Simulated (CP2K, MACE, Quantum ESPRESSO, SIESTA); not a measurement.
**How strongly do the parts of graphene on Au(111) (40 atoms) bind? Programs compared**

How much energy holds the two parts of graphene on Au(111) (40 atoms) together at one geometry, and how far do cheaper bases, tight binding and learned potentials lie from plane waves?

The results are calculated values.

## 1. The structure

The cell holds 40 atoms (24 Au and 16 C), with edges of 4.93, 8.55 and 25.46 Å. Recipe: 1 layer(s) of graphene at its own lattice constant on a slab of Au(111) strained in the plane by up to 3.2 % to a common cell of 42 Å^2; gaps of 3.25 Å as starting values, 15 Å of vacuum, lowest layers held; not relaxed, displaced by a Gaussian of 0.01 Å. Lattice constants are starting values near those of PBE. Regions: Au(111), 24 atoms; graphene, 16 atoms.

## 2. The reference input

Quantum ESPRESSO 7.5: Kohn-Sham DFT, PBE+D3(BJ), SSSP efficiency 1.3.0 pseudopotentials, plane waves. Its input, pw.in, for the unchanged cell:

```
&control
  calculation = 'scf'
  pseudo_dir = './pseudo'
  outdir = './tmp'
  disk_io = 'none'
  tprnfor = .true.
/
&system
  ibrav = 0
  nat = 40
  ntyp = 2
  ecutwfc = 50
  ecutrho = 400
  nosym = .true.
  occupations = 'smearing'
  smearing = 'fd'
  degauss = 0.003675
  vdw_corr = 'dft-d3'
  dftd3_version = 4
  dftd3_threebody = .false.
/
&electrons
  conv_thr = 2.0e-07
  electron_maxstep = 100
  mixing_beta = 0.2
  mixing_mode = 'local-TF'
  diagonalization = 'david'
/
ATOMIC_SPECIES
Au 196.967 Au.upf
C 12.011 C.upf
CELL_PARAMETERS angstrom
4.93400 0.00000 0.00000
0.00000 8.54594 0.00000
0.00000 0.00000 25.45533
ATOMIC_POSITIONS crystal
Au 0.33663 0.66595 0.29443
Au 0.99783 0.66768 0.38808
Au 0.17020 0.49911 0.48346
Au 0.33283 0.66838 0.57688
[... 34 atom lines left out ...]
C 0.75071 0.74846 0.70535
C 0.99673 0.83465 0.70553
K_POINTS automatic
2 1 1 0 0 0
```

```console
$ OMP_NUM_THREADS=1 mpirun -np 4 pw.x -in pw.in > output.txt
```

Wall time 17 min (4 MPI ranks of Arm Neoverse V2, shared host); peak memory 3.4 GiB.

It converged with an r.m.s. force component of 0.55 eV/Å.

## 3. Levels of theory

Every level solves the same cells as single points, and levels with atom-centred bases add cells with ghost atoms. CPU time is summed over a level's finished runs, on a host shared with the other runs, so it is rough; the force column is the median over cells of the r.m.s. difference of force components from the reference.

```
                       level                      basis or training data  k-points  runs finished  CPU time  peak memory (GiB)  force difference (meV/Å)
              QE, PBE+D3(BJ)     plane waves, SSSP efficiency, 50/400 Ry     2×1×1         7 of 7     6.2 h                3.4                 reference
CP2K double zeta, PBE+D3(BJ)  DZVP-MOLOPT-SR, GTH-PBE potentials, 600 Ry     2×1×1         9 of 9         -                  -                       110
    CP2K double zeta, PBEsol  DZVP-MOLOPT-SR, GTH-PBE potentials, 600 Ry     2×1×1         9 of 9         -                  -                        68
           MACE MP-0b2 small          trained on PBE(+U) plane-wave data         -         7 of 7         -                  -                       485
          MACE MP-0b3 medium          trained on PBE(+U) plane-wave data         -         7 of 7         -                  -                       477
```

The reference's own r.m.s. force component runs from 121 to 861 meV/Å over these cells.

## 4. Interaction energy

Whole cell less its two parts, each frozen at its place in the whole and solved in the same cell at the same level, so that each level's energy zero cancels. The face is 42.17 Å²; the nearest atoms of the two parts stand 3.32 Å apart. Counterpoise: each part solved again with the other's basis functions left in place, without its atoms.

```tsv
level	interaction (eV)	per area (meV/Å²)	with counterpoise (meV/Å²)	pairwise dispersion term (meV/Å²)	the rest (meV/Å²)	net force on the upper part, outwards (eV/Å)
QE, PBE+D3(BJ)	-1.355	-32.1	-	-38.5	6.3	0.22
CP2K double zeta, PBE+D3(BJ)	-1.488	-35.3	-31.5	-38.7	3.4	0.18
CP2K double zeta, PBEsol	-0.343	-8.1	-4.1	-	-	0.34
MACE MP-0b2 small	-0.114	-2.7	-	-	-	0.25
MACE MP-0b3 medium	1.335	31.7	-	-	-	2.53
```

The rest is the uncorrected interaction less the dispersion term. Worked for the reference: -93717.2503 eV for the whole, less -89700.3200 and -4015.5752 eV for the parts, leaves -1.3551 eV; over 42.17 Å² that is -32.1 meV/Å², or -0.51 J/m².

## 5. Moving the upper part

The upper part is moved rigidly along the normal; energies are in meV/Å², less that of the unmoved cell at the same level, with no counterpoise.

```tsv
level	-0.3 Å	+0.4 Å	+1.2 Å	+3 Å
QE, PBE+D3(BJ)	7.17	2.65	14.54	26.78
CP2K double zeta, PBE+D3(BJ)	7.28	3.37	16.88	30.12
CP2K double zeta, PBEsol	6.94	0.50	5.51	7.97
MACE MP-0b2 small	8.30	5.23	5.69	2.72
MACE MP-0b3 medium	22.19	-15.98	-20.57	-31.66
```

## 6. What came out

With plane waves (PBE+D3(BJ)) the parts bind by 32.1 meV/Å² at this geometry: the dispersion term gives -38.5 and the rest 6.3 meV/Å². The reference's net force on the upper part is 0.22 eV/Å away from the lower one, so its minimum lies at another spacing. CP2K double zeta, PBE+D3(BJ) gives -35.3 meV/Å²; counterpoise takes 3.8 off the binding and leaves -31.5, closer to the reference, which lies between the two.

CP2K double zeta, PBE+D3(BJ) shares the reference's dispersion term within 1 meV/Å², so agreement with it tests only the rest. Other functionals: CP2K double zeta, PBEsol -8.1 (-4.1 with counterpoise) meV/Å², to be set against -35.3 (-31.5 with counterpoise) for PBE+D3(BJ) in the same program and basis. The learned potentials give -2.7 (MACE MP-0b2 small) and 31.7 (MACE MP-0b3 medium) meV/Å². They carry no dispersion term, so the fair yardstick is the reference without it, 6.3 meV/Å². MACE MP-0b3 medium lies over 10 meV/Å² from it. Among the positions run, the reference is lowest at the unmoved cell; MACE MP-0b3 medium at +3 Å.

**Limits.** The parts are frozen, so their deformation isn't counted. Without counterpoise, atom-centred bases tend to overbind, since each part borrows the other's functions; counterpoise can overcorrect a small basis. The parts also feel their periodic images across the vacuum, and no dipole correction is made. No level relaxed the geometry, so these aren't equilibrium binding energies. The cell is under 6 Å thick along one periodic direction, so every atom has periodic images of itself close by, which move with it. Spin–orbit coupling is left out, which matters for the levels of the heavy elements. The reference isn't exact: its cutoffs and mesh weren't converged further here. The learned potentials mimic data converged in k, so the sampling error of the reference's coarse mesh counts against them here, while programs on the same mesh share it. Where levels are smeared, the DFT runs use Fermi–Dirac occupations at 580 K (0.05 eV), and energies are free energies.

[Logs are printed without paths, hosts, clocks, repeated set-up lines and the standing remarks that a program may print on its own settings, such as how far it seeks lower states.]

[Hosts, paths, dates, database ids (printed as entryN), source tags and the programs' standing remarks are cut or masked in the printed files.]
